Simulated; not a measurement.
## Al2V in the AlB2 type: lattice stability ahead of a resistivity run

The plan: relax Al2V in the AlB2 type, check its phonons, and, if the lattice is stable, compute its Eliashberg function and ρ(T).

Program: an electronic-structure code. Level of theory: DFT PBEsol, scalar-relativistic, plane waves, PAW; PAW set soft_1. Results are calculated unless marked as measured.

The structure was built from a prototype and need not be the compound's stable phase.

## 1. The starting structure

The structure is hexagonal, space group P6/mmm (No. 191). Conventional cell: a = 3.725 Å, b = 3.725 Å, c = 3.911 Å, α = 90.00°, β = 90.00°, γ = 120.00°. Nearest to V lie 12 Al at 2.91 Å. Al has 3 Al at 2.15 Å and 6 V at 2.91 Å nearest. Farther neighbours are not listed.

## 2. Rough relaxation

The start is far from rest, so a relaxation with loose thresholds does the first part.

input.yaml

```yaml
crystal:
  lattice:
    - [3.72465, 0.0, 0.0]
    - [-1.86233, 3.22564, 0.0]
    - [0.0, 0.0, 3.91088]
  atoms:
    - { symbol: V, position: [0.0, 0.0, 0.0] }
    - { symbol: Al, position: [0.33333333, 0.66666667, 0.5] }
    - { symbol: Al, position: [0.66666667, 0.33333333, 0.5] }
kpoints:
  mp_grid: { grid: [6, 6, 6] }
hamiltonian:
  xc: pbesol
  pseudopotentials: { kind: paw, paw: { folder: soft_1 }, xc_functional: pbe }
scf:
  occupations: { method: gaussian, width: 0.1 }
output:
  forces: true
  stress: true
  eigenvalues: true
relax:
  adjacent_minimum: "off"
  f_tol: 0.05
  max_steps: 80
  cell: { stress_tol: 0.5 }
```

The run is started by

```console
$ dft run input.yaml --threads 4 --pin off --max-ram 12288MiB --backend cpu --events-out ev --progress --plain --runs-dir out
```

Numbers of over 12 decimals in the logs are rounded to 6 here.

The program printed:

```text
The last accepted step is kept in <dir> (removed where the run ends without a failure and the disk answers)
Engine: dft, aarch64-unknown-linux-gnu
Pseudopotentials: kind: paw
Pseudopotential: V, paw, valence charge 13, recommended cutoff 420 eV (normal), soft_1/V.paw
Pseudopotential: Al, paw, valence charge 3, recommended cutoff 420 eV (normal), soft_1/Al.paw
Functional definition: PBEsol
  exchange = pbesol_x
  correlation = pbesol_c
Crystal: 3 atoms, lattice volume = 46.987 Å³
Basis set: ecut = 420 eV, 925 PW (Γ), exchange–correlation on 50×50×54 points (8 copies of the dense FFT grid, shifted against one another)
Bands: 14, of which v1, the nominal top of the filled ones, is band 10 counted from 1 (9 counted from 0)
Symmetry: 24 space group operations
Space group: P6/mmm (ITA 191), of the structure as read, at distance tolerance 3.6e-5 Å
k-points: 28 of 216
Non-local potential: V, projectors of the file, l = 0: 3, l = 1: 2, l = 2: 3, l = 3: 1
Non-local potential: Al, projectors of the file, l = 0: 2, l = 1: 2, l = 2: 1
PAW form: soft (Blöchl's): semilocal exchange-correlation on the pseudo side does not see the compensation charge
PAW frozen core: V, regenerated for the run's functional, and the local potential with it (the file was generated under x = pbe(κ = 0.804, μ = 0.219515), c = pbe(β = 0.066725))
PAW frozen core: Al, regenerated for the run's functional, and the local potential with it (the file was generated under x = pbe(κ = 0.804, μ = 0.219515), c = pbe(β = 0.066725))
PAW one-centre angular grid: V, 590 points (default); XC on 64 Gauss nodes
PAW one-centre angular grid: Al, 110 points (default); XC on 64 Gauss nodes
Initial density: superposition of atomic densities (chi_scale 0.1, normalization cell, long waves kept (reshape's long-wave potential 0.00 eV rms))
Initial wavefunctions: pseudopotential atomic-orbital guess
Functional: x = pbesol(κ = 0.804, μ = 0.123457), c = pbesol(β = 0.046)
SCF iter   1: F=—  HF=-3931.991817 eV  |F-HF|=—  |Δ(HF+E_count)|=         —  Δρ=6.92e-2  dr2=3.38e0  ethr=3.10e-3  ⟨swp⟩=5.1  Hψ=2085  notcnv=0
preconditioner: auto → none  [metal: Δε(μ)=0.031 eV  Ē_g=5.471 eV  σ=0.100 eV  W_gap=0.17  n_scr=8 (ndim 8)  ℏωp=18.0 eV  f_vac=0.000  D(μ)=3.08/eV (n_scr^D=28)  sad-step TF]
SCF iter   2: F=—  HF=-3931.567665 eV  |F-HF|=—  |Δ(HF+E_count)|=   4.24e-1  Δρ=3.94e-2  dr2=1.15e0  ethr=3.10e-3  ⟨swp⟩=2.0  Hψ=726  notcnv=0  defer=2
SCF iter   3: F=—  HF=-3931.378086 eV  |F-HF|=—  |Δ(HF+E_count)|=   1.90e-1  Δρ=3.05e-3  dr2=3.41e-3  ethr=3.10e-3  ⟨swp⟩=2.0  Hψ=607  notcnv=0  defer=2
SCF iter   4: F=—  HF=-3931.377684 eV  |F-HF|=—  |Δ(HF+E_count)|=   4.02e-4  Δρ=1.22e-3  dr2=6.02e-4  ethr=1.80e-5  ⟨swp⟩=2.4  Hψ=822  notcnv=0  defer=1
SCF iter   5: F=—  HF=-3931.377498 eV  |F-HF|=—  |Δ(HF+E_count)|=   1.87e-4  Δρ=3.59e-4  dr2=4.14e-5  ethr=3.17e-6  ⟨swp⟩=2.5  Hψ=597  notcnv=0  defer=1
SCF iter   6: F=—  HF=-3931.377527 eV  |F-HF|=—  |Δ(HF+E_count)|=   2.89e-5  Δρ=6.27e-5  dr2=2.58e-6  ethr=2.18e-7  ⟨swp⟩=2.8  Hψ=659  notcnv=0  defer=1
SCF iter   7: F=—  HF=-3931.377526 eV  |F-HF|=—  |Δ(HF+E_count)|=   4.23e-7  Δρ=1.14e-5  dr2=1.01e-7  ethr=1.36e-8  ⟨swp⟩=1.9  Hψ=505  notcnv=0  defer=1
SCF iter   8: F=-3931.377526 eV  HF=-3931.377526 eV  |F-HF|=6.18e-11  |Δ(HF+E_count)|=   1.53e-8  Δρ=1.03e-6  dr2=2.62e-10  ethr=5.26e-10  ⟨swp⟩=3.7  Hψ=1090  notcnv=0
SCF 1 converged in 8 iterations: F = -3931.377526 eV  dr2 = 2.62e-10
  greatest PAW one-centre occupation: 1.000 electrons in one spin orbital (limit 2), on the V atom at site 0 (counted from 0), in its partial waves of l = 0
relax step   1: F+E_penalty+E_count = -3931.37752612 eV  Δ(F+E_penalty+E_count) = +0.000e0 eV  max|allowed force component| = 7.216e-18 eV/Å  Δτ_max = 0.0000 Å  P = +13.098 GPa  Ω = 46.987 Å³  (8 SCF iters, dr2 threshold 1.00e-7 eV, accepted)
Crystal: 3 atoms, lattice volume = 47.696 Å³
Basis set: ecut = 420 eV, 901 PW (Γ), exchange–correlation on 50×50×54 points (8 copies of the dense FFT grid, shifted against one another)
Initial density: handed on by an earlier stage of this run
Initial wavefunctions: those handed on with the density
iter 1 solved again at ethr=4.88e-4 eV; its pass at ethr=3.10e-3 eV (dr2=9.27e-2 eV) is discarded
SCF iter   1: F=—  HF=-3932.340901 eV  |F-HF|=—  |Δ(HF+E_count)|=         —  Δρ=1.12e-2  dr2=9.39e-2  ethr=4.88e-4  ⟨swp⟩=1.0  Hψ=2525  notcnv=0
preconditioner: auto → none  [metal: Δε(μ)=0.065 eV  Ē_g=5.000 eV  σ=0.100 eV  W_gap=0.33  n_scr=8 (ndim 8)  ℏωp=17.8 eV  f_vac=0.000  D(μ)=2.63/eV (n_scr^D=20)]
SCF iter   2: F=—  HF=-3932.329382 eV  |F-HF|=—  |Δ(HF+E_count)|=   1.15e-2  Δρ=4.47e-3  dr2=1.60e-2  ethr=4.88e-4  ⟨swp⟩=1.1  Hψ=394  notcnv=0
SCF iter   3: F=—  HF=-3932.327244 eV  |F-HF|=—  |Δ(HF+E_count)|=   2.14e-3  Δρ=6.93e-4  dr2=1.33e-4  ethr=8.44e-5  ⟨swp⟩=1.9  Hψ=423  notcnv=0
SCF iter   4: F=—  HF=-3932.327209 eV  |F-HF|=—  |Δ(HF+E_count)|=   3.47e-5  Δρ=1.94e-4  dr2=7.04e-6  ethr=6.98e-7  ⟨swp⟩=2.6  Hψ=620  notcnv=0
iter 5 did not close the SCF: its close was put off for the readings that it lacked (scf_convergence_deferred on its scf_iter line)
SCF iter   5: F=-3932.327210 eV  HF=-3932.327211 eV  |F-HF|=1.63e-7  |Δ(HF+E_count)|=   1.49e-6  Δρ=1.91e-5  dr2=2.45e-7  ethr=3.70e-8  ⟨swp⟩=2.1  Hψ=522  notcnv=0
SCF iter   6: F=-3932.327210 eV  HF=-3932.327210 eV  |F-HF|=1.30e-8  |Δ(HF+E_count)|=   9.56e-8  Δρ=5.92e-6  dr2=1.82e-8  ethr=1.29e-9  ⟨swp⟩=2.2  Hψ=1324  notcnv=0
the search or the solves at the SCF's close seem to have found levels that the self-consistency loop had missed (the run counts 1). By its estimate they hold under 1e-12 electrons; where the run keeps them, the occupations were computed again with them
SCF 2 converged in 6 iterations: F = -3932.327210 eV  dr2 = 1.82e-8
relax step   2: F+E_penalty+E_count = -3932.32721040 eV  Δ(F+E_penalty+E_count) = -9.497e-1 eV  max|allowed force component| = 2.082e-17 eV/Å  Δτ_max = 0.0000 Å  P = +5.658 GPa  Ω = 47.696 Å³  energy of the carried Pulay correction = -1.077e-4 eV  (6 SCF iters, dr2 threshold 3.00e-7 eV, accepted)
Crystal: 3 atoms, lattice volume = 47.335 Å³
Basis set: ecut = 420 eV, 947 PW (Γ), exchange–correlation on 50×50×54 points (8 copies of the dense FFT grid, shifted against one another)
iter 1 solved again at ethr=3.42e-4 eV; its pass at ethr=3.10e-3 eV (dr2=6.49e-2 eV) is discarded
SCF iter   1: F=—  HF=-3932.956965 eV  |F-HF|=—  |Δ(HF+E_count)|=         —  Δρ=9.20e-3  dr2=6.58e-2  ethr=3.42e-4  ⟨swp⟩=1.0  Hψ=2536  notcnv=0
[...]
relax step   3: F+E_penalty+E_count = -3932.94710537 eV  Δ(F+E_penalty+E_count) = -6.199e-1 eV  max|allowed force component| = 2.313e-17 eV/Å  Δτ_max = 0.0000 Å  P = +2.125 GPa  Ω = 47.335 Å³  energy of the carried Pulay correction = +9.196e-5 eV  (6 SCF iters, dr2 threshold 3.00e-7 eV, accepted)
[... from here on, the SCF cycles and remarks between the steps are left out ...]
relax step   4: F+E_penalty+E_count = -3933.41731848 eV  Δ(F+E_penalty+E_count) = -4.702e-1 eV  max|allowed force component| = 1.735e-17 eV/Å  Δτ_max = 0.0000 Å  P = +0.626 GPa  Ω = 46.373 Å³  energy of the carried Pulay correction = +4.669e-4 eV  (6 SCF iters, dr2 threshold 3.00e-7 eV, accepted)
relax step   5: F+E_penalty+E_count = -3933.80378449 eV  Δ(F+E_penalty+E_count) = -3.865e-1 eV  max|allowed force component| = 1.908e-17 eV/Å  Δτ_max = 0.0000 Å  P = +0.503 GPa  Ω = 45.077 Å³  energy of the carried Pulay correction = +9.479e-4 eV  (6 SCF iters, dr2 threshold 3.00e-7 eV, accepted)
relax step   6: F+E_penalty+E_count = -3934.23201825 eV  Δ(F+E_penalty+E_count) = -4.282e-1 eV  max|allowed force component| = 1.600e-17 eV/Å  Δτ_max = 0.0000 Å  P = -0.002 GPa  Ω = 43.999 Å³  energy of the carried Pulay correction = +1.377e-3 eV  (6 SCF iters, dr2 threshold 3.00e-7 eV, accepted)
relax step   7: F+E_penalty+E_count = -3934.53253334 eV  Δ(F+E_penalty+E_count) = -3.005e-1 eV  max|allowed force component| = 1.850e-17 eV/Å  Δτ_max = 0.0000 Å  P = +3.010 GPa  Ω = 42.299 Å³  energy of the carried Pulay correction = +2.008e-3 eV  (6 SCF iters, dr2 threshold 3.00e-7 eV, accepted)
relax step   8: F+E_penalty+E_count = -3934.60767339 eV  Δ(F+E_penalty+E_count) = -7.514e-2 eV  max|allowed force component| = 6.939e-18 eV/Å  Δτ_max = 0.0000 Å  P = +5.738 GPa  Ω = 41.349 Å³  energy of the carried Pulay correction = +2.417e-3 eV  (6 SCF iters, dr2 threshold 3.00e-7 eV, accepted)
relax step   9: F+E_penalty+E_count = -3934.64646378 eV  Δ(F+E_penalty+E_count) = -3.879e-2 eV  max|allowed force component| = 1.089e-17 eV/Å  Δτ_max = 0.0000 Å  P = -0.752 GPa  Ω = 43.140 Å³  energy of the carried Pulay correction = +1.811e-3 eV  (6 SCF iters, dr2 threshold 3.00e-7 eV, accepted)
relax step  10: F+E_penalty+E_count = -3934.64763389 eV  Δ(F+E_penalty+E_count) = -1.170e-3 eV  max|allowed force component| = 1.156e-17 eV/Å  Δτ_max = 0.0000 Å  P = +0.019 GPa  Ω = 42.909 Å³  energy of the carried Pulay correction = +1.881e-3 eV  (6 SCF iters, dr2 threshold 3.00e-7 eV, accepted)
relax step  11: F+E_penalty+E_count = -3934.67457964 eV  Δ(F+E_penalty+E_count) = -2.695e-2 eV  max|allowed force component| = 1.156e-17 eV/Å  Δτ_max = 0.0000 Å  P = +0.877 GPa  Ω = 42.909 Å³  stress off target by 1.28e0 GPa  SCF on the basis re-selected at this cell (its energy is not comparable with the rows above)  (6 SCF iters)
relax step  12: F+E_penalty+E_count = -3934.67575817 eV  Δ(F+E_penalty+E_count) = -1.179e-3 eV  max|allowed force component| = 9.252e-18 eV/Å  Δτ_max = 0.0000 Å  P = +0.071 GPa  Ω = 43.170 Å³  energy of the carried Pulay correction = -1.210e-4 eV  (6 SCF iters, dr2 threshold 3.00e-7 eV, accepted)
iter 1 solved again at ethr=4.64e-8 eV; its pass at ethr=3.10e-3 eV (dr2=8.81e-6 eV) is discarded
SCF iter   1: F=—  HF=-3934.675853 eV  |F-HF|=—  |Δ(HF+E_count)|=         —  Δρ=2.20e-4  dr2=4.36e-7  ethr=4.64e-8  ⟨swp⟩=3.0  Hψ=3028  notcnv=0
preconditioner: auto → none  [metal: Δε(μ)=0.021 eV  Ē_g=5.572 eV  σ=0.100 eV  W_gap=0.12  n_scr=8 (ndim 8)  ℏωp=18.7 eV  f_vac=0.000  D(μ)=4.07/eV (n_scr^D=56)]
SCF iter   2: F=—  HF=-3934.675875 eV  |F-HF|=—  |Δ(HF+E_count)|=   2.17e-5  Δρ=1.10e-4  dr2=1.09e-7  ethr=2.29e-9  ⟨swp⟩=1.4  Hψ=424  notcnv=0
iter 3 did not close the SCF: its close was put off for the readings that it lacked (scf_convergence_deferred on its scf_iter line)
SCF iter   3: F=-3934.675872 eV  HF=-3934.675872 eV  |F-HF|=2.42e-9  |Δ(HF+E_count)|=   3.02e-6  Δρ=2.61e-6  dr2=1.66e-9  ethr=5.72e-10  ⟨swp⟩=1.0  Hψ=392  notcnv=0
iter 4 did not close the SCF: its close was put off for the readings that it lacked (scf_convergence_deferred on its scf_iter line)
SCF iter   4: F=-3934.675872 eV  HF=-3934.675872 eV  |F-HF|=1.04e-10  |Δ(HF+E_count)|=   1.12e-9  Δρ=4.13e-7  dr2=1.21e-10  ethr=8.72e-12  ⟨swp⟩=1.8  Hψ=435  notcnv=0
iter 5 did not close the SCF: its close was put off for the readings that it lacked (scf_convergence_deferred on its scf_iter line)
SCF iter   5: F=-3934.675872 eV  HF=-3934.675872 eV  |F-HF|=2.68e-11  |Δ(HF+E_count)|=  1.14e-11  Δρ=2.27e-7  dr2=3.05e-11  ethr=1.00e-12  ⟨swp⟩=1.0  Hψ=392  notcnv=0
SCF iter   6: F=-3934.675872 eV  HF=-3934.675872 eV  |F-HF|=1.82e-12  |Δ(HF+E_count)|=  2.27e-12  Δρ=2.07e-8  dr2=2.09e-13  ethr=1.00e-12  ⟨swp⟩=1.2  Hψ=903  notcnv=0
SCF 13 converged in 6 iterations: F = -3934.675872 eV  dr2 = 2.09e-13
relax step  13: F+E_penalty+E_count = -3934.67587214 eV  Δ(F+E_penalty+E_count) = -1.140e-4 eV  max|allowed force component| = 9.252e-18 eV/Å  Δτ_max = 0.0000 Å  P = +0.072 GPa  Ω = 43.170 Å³  stress off target by 9.75e-2 GPa  SCF on the basis re-selected at this cell (its energy is not comparable with the rows above)  (6 SCF iters)
basis re-selected at this cell: Δ(F+E_penalty+E_count) = -1.140e-4 eV, ΔP = +0.002 GPa vs the last step (what re-selecting the basis moved, of the pressure what is left beyond the Pulay correction that the steps carried, after the strain that the cell walked since its last selection, with what the two solves' SCF thresholds leave and, on support functions, any second-order correction that the steps lacked; it is no m [...]
SCF converged after 6 iterations
Free energy (F): -3934.675872 eV
Harris-Foulkes:  -3934.675872 eV  (|F-HF|=1.82e-12)
Internal energy: -3934.655499 eV  (E = F + TS)
E sigma→0 (E₀):  -3934.665685 eV
Entropy (-TS):   -0.020374 eV (-6.791 meV/atom)
Fermi energy:    11.084631 eV
--- Per-component energies (eV) ---
  E_band       = -177.281329
  E_kinetic    = 343.695126
  E_local      = -1561.524234  (includes V_loc(G=0)·N_el)
  E_nonlocal   = 104.659390
  E_hartree    = 680.680304
  E_xc         = -190.322070
  E_vxc        = -205.388301  (∫ρ·V_xc dr)
  E_paw        = -2013.567088  (= ΣΔE_a)
  E_vpaw       = -220.084839  (= ΣTr[D̂ρ^β])
  E_aug_tail   = 0.000941  (compensation charges beyond the density's cutoff)
  E_ewald      = -1298.465824
  E_core_change = 0.187957  (= ΣΔE_core)
  E_smearing   = -0.020374  (= −TS)
  E_closure    = 0.000000  (closes the sum)
  Σ components = -3934.675872   (vs F -3934.675872, Δ=0.00e0)
--- Forces (eV/Å), atoms counted from 1 ---
  atom   1  V      0.00000000     0.00000000     0.00000000
  atom   2  Al    -0.00000000    -0.00000000     0.00000000
  atom   3  Al     0.00000000     0.00000000    -0.00000000
  max |Σ_I F_I| component: 1.45e-19 eV/Å
--- Stress (GPa, compression-positive) ---
        0.097491      -0.000000       0.000000
       -0.000000       0.097491      -0.000000
        0.000000      -0.000000       0.022079
  P = ⅓ Tr σ = 0.0724 GPa (0.724 kbar)
--- Band table (eV; the first three rows and the last of 28) ---
  k-point 0: bands = [... 6 lower, 7.9449, 9.6344, 10.7306, 11.6702, 11.6702, 12.9725, 12.9725, 14.6004]
  k-point 1: bands = [... 6 lower, 8.4006, 10.0904, 10.7996, 10.7996, 11.2558, 14.1119, 14.1119, 14.5401]
  k-point 2: bands = [... 6 lower, 9.6627, 9.6627, 9.8518, 9.8518, 12.6675, 13.9668, 14.0914, 14.0914]
  k-point 27: bands = [... 6 lower, 8.3702, 8.3702, 9.8358, 10.8355, 12.3717, 12.3717, 13.2339, 13.2339]
--- Relaxed structure (11 steps of the walk, 11 accepted, 2 SCFs on fresh bases) ---
  F+E_penalty+E_count = -3934.67587214 eV   max|allowed force component| = 9.252e-18 eV/Å   (the final SCF, on the basis selected at the relaxed cell)
  cell:  # Å, volume = 43.1702 Å³
    - [4.335163, 3.359923701611437e-6, 1.0880534036877194e-17]
    - [-2.167584, 3.754359, -5.44027432149835e-18]
    - [1.1424556127786613e-17, 0, 2.652421]
  atoms:
    - { symbol: V, position: [0, 0, 0] }
    - { symbol: Al, position: [0.333333, 0.666667, 0.5] }
    - { symbol: Al, position: [0.666667, 0.333333, 0.5] }
```

Elapsed: 5 s, on 4 threads of Arm Neoverse V2, shared host; peak memory 0.31 GiB; 16 s of CPU time.

This run has no spin polarisation, although V can carry a moment.

Relaxation path:

| step | energy less that of the first step (eV) | largest force component (eV/Å) | pressure (GPa) | volume (Å³) |
| --- | --- | --- | --- | --- |
| 1 | 0.0000 | 0.0000 | 13.10 | 46.99 |
| 2 | -0.9497 | 0.0000 | 5.66 | 47.70 |
| 3 | -1.5696 | 0.0000 | 2.12 | 47.33 |
| 4 | -2.0398 | 0.0000 | 0.63 | 46.37 |
| 5 | -2.4263 | 0.0000 | 0.50 | 45.08 |
| 6 | -2.8545 | 0.0000 | 0.00 | 44.00 |
| 7 | -3.1550 | 0.0000 | 3.01 | 42.30 |
| 8 | -3.2301 | 0.0000 | 5.74 | 41.35 |
| 9 | -3.2689 | 0.0000 | -0.75 | 43.14 |
| 10 | -3.2701 | 0.0000 | 0.02 | 42.91 |
| 11* | -3.2971 | 0.0000 | 0.88 | 42.91 |
| 12 | -3.2982 | 0.0000 | 0.07 | 43.17 |
| 13* | -3.2983 | 0.0000 | 0.07 | 43.17 |

Relaxation steps marked * repeat the geometry before them on a plane-wave basis chosen anew for their cell, so energy and pressure can jump there.

The run keeps the 24 symmetry operations that it works with, so distortions that break them were not tested.

| cell as run | before | after | change |
| --- | --- | --- | --- |
| a (Å) | 3.725 | 4.335 | +16.4 % |
| b (Å) | 3.725 | 4.335 | +16.4 % |
| c (Å) | 3.911 | 2.652 | -32.2 % |
| volume (Å³/atom) | 15.66 | 14.39 | -8.1 % |

The relaxed structure:

```xyz
3
Lattice="4.3352 0.0000 0.0000 -2.1676 3.7544 0.0000 0.0000 0.0000 2.6524" Properties=species:S:1:pos:R:3 pbc="T T T"
V     0.0000    0.0000    0.0000
Al    0.0000    2.5029    1.3262
Al    2.1676    1.2515    1.3262
```

This step gave:

```yaml
pressure: 0.07235 GPa
volume_per_atom: 14.39 Å³/atom
metallic_on_mesh: yes
gap_on_the_k_mesh: 0 eV
```

The largest force is now zero by symmetry and the largest stress component 0.097 GPa.

## 3. Relaxation

The structure is brought to rest under this functional.

input.yaml, the sections that differ from step 2:

```yaml
crystal:
  lattice:
    - [4.3351627371, 3.3599e-06, 0.0]
    - [-2.1675842783, 3.7543593799, 0.0]
    - [0.0, 0.0, 2.6524214426]
  atoms:
    - { symbol: V, position: [0.0, 0.0, 0.0] }
    - { symbol: Al, position: [0.3333333333, 0.6666666667, 0.5] }
    - { symbol: Al, position: [0.6666666667, 0.3333333333, 0.5] }
kpoints:
  mp_grid: { grid: [9, 9, 12] }
relax:
  adjacent_minimum: "off"
  f_tol: 0.005
  max_steps: 80
  cell: { stress_tol: 0.05 }
# hamiltonian, scf, output: as in step 2
```

The program printed:

```text
[the first part of the log is left out]
  E_paw        = -2013.628349  (= ΣΔE_a)
  E_vpaw       = -220.191328  (= ΣTr[D̂ρ^β])
  E_aug_tail   = 0.000942  (compensation charges beyond the density's cutoff)
  E_ewald      = -1298.163169
  E_core_change = 0.187957  (= ΣΔE_core)
  E_smearing   = -0.013550  (= −TS)
  E_closure    = -0.000000  (closes the sum)
  Σ components = -3934.662980   (vs F -3934.662980, Δ=0.00e0)
[...]
--- Stress (GPa, compression-positive) ---
        0.023468      -0.000000       0.000000
        0.000000       0.023468       0.000000
        0.000000       0.000000      -0.012835
  P = ⅓ Tr σ = 0.0114 GPa (0.114 kbar)
--- Band table (eV; the first three rows and the last of 84) ---
[...]
--- Relaxed structure (2 steps of the walk, 2 accepted, 1 SCFs on fresh bases) ---
[...]
cell:  # Å, volume = 43.1816 Å³
    - [4.337002, 3.3613205606363474e-6, 0.0]
    - [-2.168504, 3.755952, 0.0]
    - [0.0, 0.0, 2.650872]
  atoms:
    - { symbol: V, position: [0, 0, 0.0] }
    - { symbol: Al, position: [0.333333, 0.666667, 0.500000] }
    - { symbol: Al, position: [0.666667, 0.333333, 0.500000] }
```

The job ended after 2.6 s (4 threads; peak memory 0.37 GiB; 9.4 s of CPU time).

Little changed from the start: no atom moved by 0.005 Å and no cell edge by 0.1 %.

Numbers from this step:

```
pressure : 0.01137 GPa
```

The largest force is now zero by symmetry and the largest stress component 0.023 GPa.

(Continued in part 2 of 3.)

[Logs are printed without paths, hosts, clocks, repeated set-up lines and the standing remarks that a program may print on its own settings, such as how far it seeks lower states.]

[Hosts, paths, dates, database ids (printed as entryN), source tags and the programs' standing remarks are cut or masked in the printed files.]
